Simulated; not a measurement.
**linear Ru chain under tension and compression**

The cell holds 1 atom: 1 Ru. Its edges and angles: a = 7.500 Å, b = 7.500 Å, c = 2.200 Å, α = 90.0°, β = 90.0°, γ = 90.0°. Vacuum lies along a and b. The structure's axis is c.

```yaml
method: DFT PBE, plane waves, PAW; relaxation of a chain's period (and 1 further level or step)
program: unnamed code
settings_of_one_run: cutoff 420 eV, 1×1×30 k-mesh, Fermi-Dirac occupations, smearing width 0.05 eV, collinear spin, starting moments 2 μB
cost: 11 runs, 8.1 min in all on 4 threads of AMD EPYC 7R43, shared host (the runs of this entry)
notes: The run is spin-polarised, with a total moment of 0.97 μB a cell (absolute 0.97). Values taken over the cell’s volume include its vacuum. No search over magnetic orders was made; another may lie lower. For the perfect chain only parallel moments were started; its antiparallel and spiral orders were not tested. The lead’s cell of one atom keeps the chain straight and evenly spaced; a zigzag or dimerised form may lie lower.
relaxed_cell_length: 2.200 Å
conductance_at_period_x_0p88: 6.00 G₀
conductance_at_period_x_1p0: 5.00 G₀
conductance_at_period_x_1p13: 5.00 G₀
conductance_at_period_x_1p3: 2.97 G₀
absolute_moment_at_period_x_0p88: 0 μB
absolute_moment_at_period_x_1p0: 1.06 μB
absolute_moment_at_period_x_1p3: 3.22 μB
```

In these runs no moment survives at the shortest period, and one is present from a factor of 0.96 on: longer bonds narrow the bands, which favours exchange splitting. The conductance goes from 6.00 G₀ at the shortest period to 2.97 G₀ at the longest, while the magnetic state changes too.

### linear Ti chain under tension and compression

The cell holds 1 atom: 1 Ti. Its edges and angles: a = 7.500 Å, b = 7.500 Å, c = 2.126 Å, α = 90.0°, β = 90.0°, γ = 90.0°. Vacuum lies along a and b. The structure's axis is c.

```xyz
1
Lattice="7.5000 0.0000 0.0000 0.0000 7.5000 0.0000 0.0000 0.0000 2.1263" Properties=species:S:1:pos:R:3
Ti    3.7500    3.7500    0.0000
```

```yaml
method: DFT LDA, plane waves, PAW; relaxation of a chain's period (and 1 further level or step)
program: unnamed code
settings_of_one_run: cutoff 420 eV, 1×1×27 k-mesh, Fermi-Dirac occupations, smearing width 0.05 eV, collinear spin, starting moments 2 μB
cost: 11 runs, 8.7 min in all on 4 threads of AMD EPYC 7R43, shared host (the runs of this entry)
notes: The run is spin-polarised, with a total moment of 0.67 μB a cell (absolute 0.67). Values taken over the cell’s volume include its vacuum. No search over magnetic orders was made; another may lie lower. For the perfect chain only parallel moments were started; its antiparallel and spiral orders were not tested. The lead’s cell of one atom keeps the chain straight and evenly spaced; a zigzag or dimerised form may lie lower.
relaxed_cell_length: 2.126 Å
conductance_at_period_x_0p88: 6.00 G₀
conductance_at_period_x_1p0: 5.00 G₀
conductance_at_period_x_1p13: 5.00 G₀
conductance_at_period_x_1p3: 3.50 G₀
absolute_moment_at_period_x_0p88: 0 μB
absolute_moment_at_period_x_1p0: 0.739 μB
absolute_moment_at_period_x_1p3: 2.95 μB
```

In these runs no moment survives at the shortest period, and one is present from a factor of 0.96 on: longer bonds narrow the bands, which favours exchange splitting. The conductance goes from 6.00 G₀ at the shortest period to 3.50 G₀ at the longest, while the magnetic state changes too.

[Logs are printed without paths, hosts, clocks, repeated set-up lines and the standing remarks that a program may print on its own settings, such as how far it seeks lower states.]

[Hosts, paths, dates, database ids (printed as entryN), source tags and the programs' standing remarks are cut or masked in the printed files.]
